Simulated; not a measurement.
**The WGe2N4 monolayer between two gates**

How does the WGe2N4 monolayer take up charge from its gate?

Main program and level: unnamed code; plane-wave DFT, PBE-D3(BJ), built-in PAW.

## Step 1: The structure

The cell holds 7 atoms: 4 N, 2 Ge and 1 W. Its edges and angles: a = 3.020 Å, b = 3.020 Å, c = 45.765 Å, α = 90.0°, β = 90.0°, γ = 120.0°. Vacuum lies along c.

As a file:

```xyz
7
Lattice="3.0200 0.0000 0.0000 -1.5100 2.6154 0.0000 0.0000 0.0000 45.7645" Properties=species:S:1:pos:R:3
N     0.0000    0.0000   19.2000
Ge    0.0000    1.7436   19.7878
N     0.0000    1.7436   21.6278
W     0.0000    0.0000   22.8823
N     0.0000    1.7436   24.1368
Ge    0.0000    1.7436   25.9768
N     0.0000    0.0000   26.5645
```

## Step 2: Relaxing the slab

The starting cell is a guess, so the in-plane lattice and the atoms are relaxed first, with the slab cut off from its images along the normal.

input.yaml reads:

```yaml
crystal:
  lattice:
    - [3.02, 0.0, 0.0]
    - [-1.51, 2.6153967194, 0.0]
    - [0.0, 0.0, 45.7645285836]
  atoms:
    - { symbol: "N", position: [0.0, 0.0, 0.4195389004] }
    - { symbol: Ge, position: [0.3333333333, 0.6666666667, 0.4323821251] }
    - { symbol: "N", position: [0.3333333333, 0.6666666667, 0.4725879364] }
    - { symbol: W, position: [0.0, 0.0, 0.5] }
    - { symbol: "N", position: [0.3333333333, 0.6666666667, 0.5274120636] }
    - { symbol: Ge, position: [0.3333333333, 0.6666666667, 0.5676178749] }
    - { symbol: "N", position: [0.0, 0.0, 0.5804610996] }
  periodic: [true, true, false]
kpoints:
  mp_grid: { grid: [12, 12, 1] }
hamiltonian:
  xc: pbe
  dispersion: d3bj
scf:
  occupations: { method: fermi_dirac, width: 0.05 }
  convergence: { dr2_threshold: 1.0e-09 }
relax:
  f_tol: 0.004
  max_steps: 90
  cell: {}
output:
  write_potential: true
  write_density: true
  volumetric_format: npy
```

Command:

```console
dft run input.yaml --threads 4 --pin off --max-ram 16384MiB --backend cpu --events-out ev --progress --plain --runs-dir out
```

Numbers of over 12 decimals in the logs are rounded to 6 here.

Log:

```text
Warning: relax.cell: scf.convergence.dr2_threshold = 1e-9 eV is looser than the 2.32151794471e-10 eV advised for a relaxation that steers and ends on the stress (1e-10 eV for each atom of the cell: 7, times the square of relax.cell.stress_2d_tol = 0.05 N/m over 17.4 Å (the atoms' height at the walk's start and 5 Å past either face), 2.879e-2 GPa, over a crystal's default 0.05). What an SCF threshold leaves in a stress goes as its square root, and in the free energy as the threshold itself, and one threshold admits the most on a small cell: [figures from the program's tests cut] Set scf.convergence.dr2_threshold to 2.32151794471e-10 eV or tighter. [rest of the remark cut]
Engine: dft, x86_64-unknown-linux-gnu
Pseudopotentials: kind: paw
Pseudopotential: N, paw, valence charge 5, recommended cutoff 420 eV (normal), N.paw
Pseudopotential: Ge, paw, valence charge 14, recommended cutoff 420 eV (normal), Ge.paw
Pseudopotential: W, paw, valence charge 14, recommended cutoff 420 eV (normal), W.paw
Functional definition: PBE
  parameter kappa = 0.804
  parameter beta = 0.066725
  exchange = pbe_x(kappa = kappa, mu = beta*pi^2/3)
  correlation = pbe_c(beta = beta)
Crystal: 7 atoms, lattice volume = 361.471 Å³
Basis set: ecut = 420 eV, 6921 PW (Γ), exchange–correlation on 48×48×640 points (8 copies of the dense FFT grid, shifted against one another)
Bands: 38, of which v1, the nominal top of the filled ones, is band 31 counted from 1 (30 counted from 0)
Symmetry: 12 space group operations
Space group: P-6m2 (ITA 187), of the structure as read, at distance tolerance 7.1e-5 Å
k-points: 19 of 144 (time reversal used)
Non-local potential: N, projectors of the file, l = 0: 2, l = 1: 2, l = 2: 1
Non-local potential: Ge, projectors of the file, l = 0: 2, l = 1: 2, l = 2: 3, l = 3: 1
Non-local potential: W, projectors of the file, l = 0: 3, l = 1: 2, l = 2: 2, l = 3: 1
PAW form: soft (Blöchl's): semilocal exchange-correlation on the pseudo side does not see the compensation charge
PAW one-centre angular grid: N, 110 points (default); XC on 64 Gauss nodes
PAW one-centre angular grid: Ge, 590 points (default); XC on 64 Gauss nodes
PAW one-centre angular grid: W, 590 points (default); XC on 64 Gauss nodes
Initial density: superposition of atomic densities (neutral atoms: chi_scale 0, normalization atom), corrected by the library's trained network
Initial wavefunctions: pseudopotential atomic-orbital guess
Functional: x = pbe(κ = 0.804, μ = 0.219515), c = pbe(β = 0.066725)
SCF iter   1: F=—  HF=-20513.803941 eV  |F-HF|=—  |Δ(HF+E_count)|=         —  Δρ=2.59e-3  dr2=2.75e-2  ethr=1.77e-3  ⟨swp⟩=14.7  Hψ=5131  notcnv=0  defer=1
preconditioner: auto → Resta (q_TF=auto, 2.034 Å⁻¹)  ε∞=1.6  [insulator: Δε(μ)=1.711 eV  Ē_g=18.093 eV  σ=0.050 eV  W_gap=1.00  n_scr=28 (ndim 8)  ℏωp=14.4 eV  f_vac=0.768  D(μ)=0.00/eV (n_scr^D=0)  ε∞_Penn≈1.6  vacuum switching on, ρ_ref=2.4e-2 e/Å³]
SCF iter   2: F=—  HF=-20513.806317 eV  |F-HF|=—  |Δ(HF+E_count)|=   2.38e-3  Δρ=1.85e-3  dr2=1.48e-2  ethr=4.44e-5  ⟨swp⟩=4.5  Hψ=2291  notcnv=0  defer=33
SCF iter   3: F=—  HF=-20513.804776 eV  |F-HF|=—  |Δ(HF+E_count)|=   1.54e-3  Δρ=9.49e-4  dr2=1.73e-3  ethr=2.39e-5  ⟨swp⟩=2.8  Hψ=1149  notcnv=0  defer=33
SCF iter   4: F=—  HF=-20513.805815 eV  |F-HF|=—  |Δ(HF+E_count)|=   1.04e-3  Δρ=3.42e-4  dr2=4.65e-4  ethr=2.79e-6  ⟨swp⟩=3.9  Hψ=1705  notcnv=0  defer=33
SCF iter   5: F=—  HF=-20513.805845 eV  |F-HF|=—  |Δ(HF+E_count)|=   2.96e-5  Δρ=1.06e-4  dr2=1.75e-5  ethr=7.50e-7  ⟨swp⟩=3.2  Hψ=1387  notcnv=0  defer=33
SCF iter   6: F=—  HF=-20513.805879 eV  |F-HF|=—  |Δ(HF+E_count)|=   3.44e-5  Δρ=4.72e-5  dr2=3.89e-6  ethr=2.82e-8  ⟨swp⟩=3.6  Hψ=1755  notcnv=0  defer=33
SCF iter   7: F=—  HF=-20513.805958 eV  |F-HF|=—  |Δ(HF+E_count)|=   7.81e-5  Δρ=1.76e-5  dr2=4.41e-7  ethr=6.28e-9  ⟨swp⟩=3.3  Hψ=1593  notcnv=0  defer=33
SCF iter   8: F=—  HF=-20513.805958 eV  |F-HF|=—  |Δ(HF+E_count)|=   6.77e-7  Δρ=3.59e-6  dr2=3.23e-8  ethr=7.11e-10  ⟨swp⟩=3.5  Hψ=1591  notcnv=0  defer=33
SCF iter   9: F=—  HF=-20513.805958 eV  |F-HF|=—  |Δ(HF+E_count)|=   6.72e-8  Δρ=1.18e-6  dr2=2.23e-9  ethr=5.21e-11  ⟨swp⟩=3.3  Hψ=1493  notcnv=0  defer=33
SCF iter  10: F=-20513.805958 eV  HF=-20513.805958 eV  |F-HF|=6.44e-10  |Δ(HF+E_count)|=   2.89e-8  Δρ=2.42e-7  dr2=1.04e-10  ethr=1.61e-12  ⟨swp⟩=14.2  Hψ=6478  notcnv=0
SCF 1 converged in 10 iterations: F = -20513.805958 eV  dr2 = 1.04e-10
  greatest PAW one-centre occupation: 1.000 electrons in one spin orbital (limit 2), on the W atom at site 3 (counted from 0), in its partial waves of l = 0
relax step   1: F+E_penalty+E_count = -20513.80595829 eV  Δ(F+E_penalty+E_count) = +0.000e0 eV  max|allowed force component| = 1.573e0 eV/Å  Δτ_max = 0.0000 Å  P = -4.715 N/m  Ω = 361.471 Å³  fix = [c, alpha, beta]  reactions: c -0.000 N/m  (10 SCF iters, accepted)
Crystal: 7 atoms, lattice volume = 355.782 Å³
Basis set: ecut = 420 eV, 6741 PW (Γ), exchange–correlation on 48×48×640 points (8 copies of the dense FFT grid, shifted against one another)
Initial density: handed on by an earlier stage of this run
Initial wavefunctions: those handed on with the density
iter 1 solved again at ethr=8.49e-5 eV; its pass at ethr=3.10e-3 eV (dr2=5.26e-2 eV) is discarded
SCF iter   1: F=—  HF=-20513.906567 eV  |F-HF|=—  |Δ(HF+E_count)|=         —  Δρ=3.19e-3  dr2=5.27e-2  ethr=8.49e-5  ⟨swp⟩=3.5  Hψ=5473  notcnv=0  defer=1
preconditioner: auto → Resta (q_TF=auto, 2.039 Å⁻¹)  ε∞=1.6  [insulator: Δε(μ)=1.458 eV  Ē_g=18.215 eV  σ=0.050 eV  W_gap=1.00  n_scr=28 (ndim 8)  ℏωp=14.5 eV  f_vac=0.769  D(μ)=0.00/eV (n_scr^D=0)  ε∞_Penn≈1.6  vacuum switching on, ρ_ref=2.4e-2 e/Å³]
SCF iter   2: F=—  HF=-20513.891647 eV  |F-HF|=—  |Δ(HF+E_count)|=   1.49e-2  Δρ=1.29e-3  dr2=7.39e-3  ethr=8.49e-5  ⟨swp⟩=3.5  Hψ=1190  notcnv=0  defer=1
SCF iter   3: F=—  HF=-20513.891188 eV  |F-HF|=—  |Δ(HF+E_count)|=   4.58e-4  Δρ=8.80e-4  dr2=3.81e-3  ethr=1.19e-5  ⟨swp⟩=3.8  Hψ=1623  notcnv=0  defer=1
SCF iter   4: F=—  HF=-20513.890625 eV  |F-HF|=—  |Δ(HF+E_count)|=   5.64e-4  Δρ=3.65e-4  dr2=2.77e-4  ethr=6.15e-6  ⟨swp⟩=2.9  Hψ=1252  notcnv=0  defer=9
SCF iter   5: F=—  HF=-20513.890613 eV  |F-HF|=—  |Δ(HF+E_count)|=   1.17e-5  Δρ=1.55e-4  dr2=6.62e-5  ethr=4.47e-7  ⟨swp⟩=4.2  Hψ=1699  notcnv=0  defer=10
SCF iter   6: F=—  HF=-20513.890588 eV  |F-HF|=—  |Δ(HF+E_count)|=   2.51e-5  Δρ=4.79e-5  dr2=7.78e-6  ethr=1.07e-7  ⟨swp⟩=3.4  Hψ=1418  notcnv=0  defer=10
SCF iter   7: F=—  HF=-20513.890584 eV  |F-HF|=—  |Δ(HF+E_count)|=   3.71e-6  Δρ=1.76e-5  dr2=5.98e-7  ethr=1.25e-8  ⟨swp⟩=3.4  Hψ=1379  notcnv=0  defer=10
[...]
SCF iter   9: F=—  HF=-20513.901102 eV  |F-HF|=—  |Δ(HF+E_count)|=   5.09e-8  Δρ=1.15e-6  dr2=3.41e-9  ethr=8.23e-11  ⟨swp⟩=3.2  Hψ=1626  notcnv=0  defer=5
SCF iter  10: F=-20513.901102 eV  HF=-20513.901102 eV  |F-HF|=2.98e-10  |Δ(HF+E_count)|=  8.22e-10  Δρ=3.16e-7  dr2=2.95e-10  ethr=1.61e-12  ⟨swp⟩=14.4  Hψ=6612  notcnv=0
SCF 3 converged in 10 iterations: F = -20513.901102 eV  dr2 = 2.95e-10
relax step   3: F+E_penalty+E_count = -20513.90110235 eV  Δ(F+E_penalty+E_count) = -1.045e-2 eV  max|allowed force component| = 9.545e-2 eV/Å  Δτ_max = 0.0428 Å  P = +0.895 N/m  Ω = 354.983 Å³  energy of the carried Pulay correction = +4.408e-3 eV  fix = [c, alpha, beta]  reactions: c +0.000 N/m  (10 SCF iters, accepted)
[...]
relax step   4: F+E_penalty+E_count = -20513.90161006 eV  Δ(F+E_penalty+E_count) = -5.077e-4 eV  max|allowed force component| = 1.758e-2 eV/Å  Δτ_max = 0.0084 Å  P = -0.061 N/m  Ω = 356.269 Å³  energy of the carried Pulay correction = +3.528e-3 eV  fix = [c, alpha, beta]  reactions: c -0.000 N/m  (9 SCF iters, accepted)
[...]
relax step   5: F+E_penalty+E_count = -20513.90170881 eV  Δ(F+E_penalty+E_count) = -9.875e-5 eV  max|allowed force component| = 5.959e-3 eV/Å  Δτ_max = 0.0006 Å  P = +0.022 N/m  Ω = 356.152 Å³  energy of the carried Pulay correction = +3.608e-3 eV  fix = [c, alpha, beta]  reactions: c +0.000 N/m  (6 SCF iters, accepted)
[...]
relax step   6: F+E_penalty+E_count = -20513.90170722 eV  Δ(F+E_penalty+E_count) = +1.585e-6 eV  max|allowed force component| = 3.528e-4 eV/Å  Δτ_max = 0.0003 Å  P = +0.002 N/m  Ω = 356.156 Å³  energy of the carried Pulay correction = +3.605e-3 eV  fix = [c, alpha, beta]  reactions: c +0.000 N/m  (6 SCF iters, accepted)
[...]
relax step   7: F+E_penalty+E_count = -20513.89830396 eV  Δ(F+E_penalty+E_count) = +3.403e-3 eV  max|allowed force component| = 3.172e-4 eV/Å  Δτ_max = 0.0000 Å  P = -0.075 N/m  Ω = 356.156 Å³  fix = [c, alpha, beta]  reactions: c -0.000 N/m  stress off target by 7.47e-2 N/m on what of the cell is left free  SCF on the basis re-selected at this cell (its energy is not comparable with the rows above)  (6 SCF iters)
[...]
relax step   8: F+E_penalty+E_count = -20513.89836473 eV  Δ(F+E_penalty+E_count) = -6.076e-5 eV  max|allowed force component| = 1.440e-4 eV/Å  Δτ_max = 0.0002 Å  P = -0.003 N/m  Ω = 356.074 Å³  energy of the carried Pulay correction = +5.645e-5 eV  fix = [c, alpha, beta]  reactions: c -0.000 N/m  (6 SCF iters, accepted)
iter 1 solved again at ethr=1.94e-7 eV; its pass at ethr=3.10e-3 eV (dr2=1.20e-4 eV) is discarded
SCF iter   1: F=—  HF=-20513.898211 eV  |F-HF|=—  |Δ(HF+E_count)|=         —  Δρ=9.78e-7  dr2=2.57e-9  ethr=1.94e-7  ⟨swp⟩=7.3  Hψ=9195  notcnv=0
eigensolver tolerance schedule: the retry pair's looser diagonalisation over-reported the residual by 46729.74 of it (diagonalisation noise at an unbounded share of the residual, at the tolerance the schedule requests for it); recorded, not acted on — ethr = c·dr2/N_el stays at c = 1.0e-1
SCF iter   2: F=—  HF=-20513.898320 eV  |F-HF|=—  |Δ(HF+E_count)|=   1.10e-4  Δρ=6.27e-7  dr2=4.21e-9  ethr=4.15e-12  ⟨swp⟩=8.2  Hψ=3797  notcnv=0
SCF iter   3: F=-20513.898320 eV  HF=-20513.898320 eV  |F-HF|=3.20e-10  |Δ(HF+E_count)|=   1.18e-9  Δρ=4.00e-7  dr2=3.37e-10  ethr=1.61e-12  ⟨swp⟩=18.9  Hψ=7625  notcnv=0
SCF 9 converged in 3 iterations: F = -20513.898320 eV  dr2 = 3.37e-10
relax step   9: F+E_penalty+E_count = -20513.89832009 eV  Δ(F+E_penalty+E_count) = +4.464e-5 eV  max|allowed force component| = 1.567e-4 eV/Å  Δτ_max = 0.0000 Å  P = -0.003 N/m  Ω = 356.074 Å³  fix = [c, alpha, beta]  reactions: c -0.000 N/m  stress off target by 3.33e-3 N/m on what of the cell is left free  SCF on the basis re-selected at this cell (its energy is not comparable with the rows above)  (3 SCF iters)
basis re-selected at this cell: Δ(F+E_penalty+E_count) = +4.464e-5 eV, ΔP = -0.001 N/m vs the last step (what re-selecting the basis moved, of the pressure what is left beyond the Pulay correction that the steps carried, after the strain that the cell walked since its last selection, with what the two solves' SCF thresholds leave and, on support functions, any second-order correction that the steps lacked; it is no m [...]
WARN: The output density's exchange-correlation potential varies sharply where the density is thin. Do not read a vacuum level from v_tot or v_xc, or from such a field of the output density. On a cell that repeats whose density bears no net charge and no dipole along the vacuum's axis use v_es (v_loc + v_h of the components); under efield.dipole_correction with no amplitude use v_es + v_field, which holds any externa [...]
SCF converged after 3 iterations
Free energy (F): -20513.898320 eV
Harris-Foulkes:  -20513.898320 eV  (|F-HF|=3.20e-10)
Internal energy: -20513.898320 eV  (E = F + TS)
E sigma→0 (E₀):  -20513.898320 eV
Fermi energy:    -4.641870 eV
--- Per-component energies (eV) ---
  E_band       = -1486.434096
  E_kinetic    = 1198.599973
  E_local      = -380805.185074  (includes V_loc(G=0)·N_el)
  E_nonlocal   = 1028.954637
  E_hartree    = 189302.722113
  E_xc         = -658.256593
  E_vxc        = -673.766188  (∫ρ·V_xc dr)
  E_paw        = -13119.202561  (= ΣΔE_a)
  E_vpaw       = -840.478120  (= ΣTr[D̂ρ^β])
  E_aug_tail   = 0.000967  (compensation charges beyond the density's cutoff)
  E_ewald      = 182540.165132
  E_disp       = -1.696914  (pairwise vdW)
  E_smearing   = -0.000000  (= −TS)
  E_closure    = -0.000000  (closes the sum)
  Σ components = -20513.898320   (vs F -20513.898320, Δ=0.00e0)
--- Forces (eV/Å), atoms counted from 1 ---
  atom   1  N     -0.00000000    -0.00000000     0.00004846
  atom   2  Ge     0.00000000     0.00000000    -0.00014334
  atom   3  N     -0.00000000    -0.00000000     0.00015675
  atom   4  W     -0.00000000    -0.00000000     0.00000000
  atom   5  N     -0.00000000    -0.00000000    -0.00015675
  atom   6  Ge     0.00000000     0.00000000     0.00014334
  atom   7  N     -0.00000000    -0.00000000    -0.00004846
  max |Σ_I F_I| component: 1.80e-15 eV/Å
--- 2D stress c σ (N/m, compression-positive) ---
       -0.003326       0.000000       0.000000
        0.000000      -0.003326       0.000000
        0.000000       0.000000       0.000000
  P = ½ c Tr σ = -0.0033 N/m
--- Band table (eV; the first three rows and the last of 19) ---
  k-point 0: bands = [... 27 lower, -8.1378, -8.1378, -7.5834, -5.5512, -3.4468, -3.2494, -2.3718, -2.3718, ... 3 higher]
  k-point 1: bands = [... 27 lower, -8.4013, -8.2646, -7.4497, -5.4717, -3.4120, -3.1807, -2.3917, -2.0843, ... 3 higher]
  k-point 2: bands = [... 27 lower, -8.6742, -8.5896, -7.4990, -5.7907, -3.3746, -2.9204, -2.4275, -1.5457, ... 3 higher]
  k-point 18: bands = [... 27 lower, -9.4377, -8.0139, -7.4621, -5.9817, -3.8697, -1.7949, -1.7752, -0.8402, ... 3 higher]
  the weakly bound empty levels are not read free of the cell's end (no_gap_told)
--- Relaxed structure (7 steps of the walk, 7 accepted, 2 SCFs on fresh bases) ---
  F+E_penalty+E_count = -20513.89832009 eV   max|allowed force component| = 1.567e-4 eV/Å   (the final SCF, on the basis selected at the relaxed cell)
  cell:  # Å, volume = 356.0740 Å³
    - [2.997370, 0.0, 0.0]
    - [-1.498685, 2.595798, 0.0]
    - [0.0, 0.0, 45.7645285836]
  atoms:
    - { symbol: N, position: [1.0573552618555002e-17, -5.1357255561990646e-17, 0.418360] }
    - { symbol: Ge, position: [0.333333, 0.666667, 0.432260] }
    - { symbol: N, position: [0.333333, 0.666667, 0.473281] }
    - { symbol: W, position: [1.0573552618554984e-17, -5.1357255561990646e-17, 0.500000] }
    - { symbol: N, position: [0.333333, 0.666667, 0.526719] }
    - { symbol: Ge, position: [0.333333, 0.666667, 0.567740] }
    - { symbol: N, position: [1.0573552618555002e-17, -5.1357255561990646e-17, 0.581640] }
```

Wall time 38 s (4 threads of AMD EPYC 9R14 (Zen 4), shared host); peak memory 0.88 GiB.

Relaxation path:

| step | energy less that of the first step (eV) | largest force component (eV/Å) | volume (Å³) |
| --- | --- | --- | --- |
| 1 | 0.0000 | 1.5731 | 361.47 |
| 2 | -0.0847 | 0.2852 | 355.78 |
| 3 | -0.0951 | 0.0954 | 354.98 |
| 4 | -0.0957 | 0.0176 | 356.27 |
| 5 | -0.0958 | 0.0060 | 356.15 |
| 6 | -0.0957 | 0.0004 | 356.16 |
| 7* | -0.0923 | 0.0003 | 356.16 |
| 8 | -0.0924 | 0.0001 | 356.07 |
| 9* | -0.0924 | 0.0002 | 356.07 |

Relaxation steps marked * repeat the geometry before them on a plane-wave basis chosen anew for their cell, so energy and pressure can jump there.

Forces are held to the 12 operations that the run works with; a distortion that breaks them can't arise in this run.

| cell as run | before | after | change |
| --- | --- | --- | --- |
| a (Å) | 3.020 | 2.997 | -0.7 % |
| b (Å) | 3.020 | 2.997 | -0.7 % |

The atoms that moved most (Å, along periodic axes as changes of fractional coordinates times the final cell, across vacuum about the mean position):

| atom | dx | dy | dz | length |
| --- | --- | --- | --- | --- |
| N1 | 0.000 | 0.000 | -0.054 | 0.054 |
| N7 | 0.000 | 0.000 | 0.054 | 0.054 |
| N3 | 0.000 | 0.000 | 0.032 | 0.032 |
| N5 | 0.000 | 0.000 | -0.032 | 0.032 |
| Ge6 | 0.000 | 0.000 | 0.006 | 0.006 |
| Ge2 | 0.000 | 0.000 | -0.006 | 0.006 |

Final coordinates:

```xyz
7
Lattice="2.9974 0.0000 0.0000 -1.4987 2.5958 0.0000 0.0000 0.0000 45.7645" Properties=species:S:1:pos:R:3
N     0.0000    0.0000   19.1460
Ge    0.0000    1.7305   19.7822
N     0.0000    1.7305   21.6595
W     0.0000    0.0000   22.8823
N     0.0000    1.7305   24.1050
Ge    0.0000    1.7305   25.9824
N     0.0000    0.0000   26.6185
```

The lattice constant a goes from 3.020 to 2.997 Å.

(Part 1 of 4 ends here.)

[Logs are printed without paths, hosts, clocks, repeated set-up lines and the standing remarks that a program may print on its own settings, such as how far it seeks lower states.]

[Hosts, paths, dates, database ids (printed as entryN), source tags and the programs' standing remarks are cut or masked in the printed files.]

[Maps of the electrostatic potential energy from the program leave out the sawtooth potential of an applied field or a dipole correction, so their vacuum need not be flat; planar profiles and work functions include it.]
